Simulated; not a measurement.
Below: the vibrational modes at Γ of PtC (model cell, started as rocksalt type), space group F-43m.

Level of theory: DFT PBEsol, scalar-relativistic, plane waves, PAW. Settings: cutoff 420 eV, 16×16×16 k-mesh, Methfessel-Paxton occupations, smearing width 0.2 eV. With no gap, or one that is small against the smearing, the frequencies hang on the k mesh and the smearing, most of all near Kohn anomalies. Spin-orbit coupling is left out, which can matter for the heavy elements here. The starting cell was built on a prototype and not taken from a measurement, so the phase need not exist.

Patterns of degenerate modes are one choice out of their space. Modes at Γ, with each element's share of the kinetic energy:

```
mode  frequency (cm⁻¹)  symmetry  Pt %  C %
   1               0.0  acoustic    94    6
   2               0.0  acoustic    94    6
   3               0.0  acoustic    94    6
   4             575.7        T2     6   94
   5             575.7        T2     6   94
   6             575.7        T2     6   94
```

Displacements in mode 5 (575.7 cm⁻¹), the largest set to 1:
```
Pt1  0.00  0.00 -0.06
C2   0.00  0.00  1.00
```

Q: Describe the result.

2 atoms give 6 modes, of which three are translations at zero and 3 are optical. In the optical mode the centre of mass rests, so C takes the share M(Pt)/(M(C) + M(Pt)) = 94 % of the kinetic energy. The highest mode in this list at Γ, 575.7 cm⁻¹, is mostly motion of C (94 % of the kinetic energy).

Measured cost: 8.8 s on 4 threads of Arm Neoverse V2, shared host (DFPT phonons, PBEsol, PtC, 2 atoms, k-mesh 16×16×16, cutoff 420 eV).

[Logs are printed without paths, hosts, clocks, repeated set-up lines and the standing remarks that a program may print on its own settings, such as how far it seeks lower states.]

[Hosts, paths, dates, database ids (printed as entryN), source tags and the programs' standing remarks are cut or masked in the printed files.]
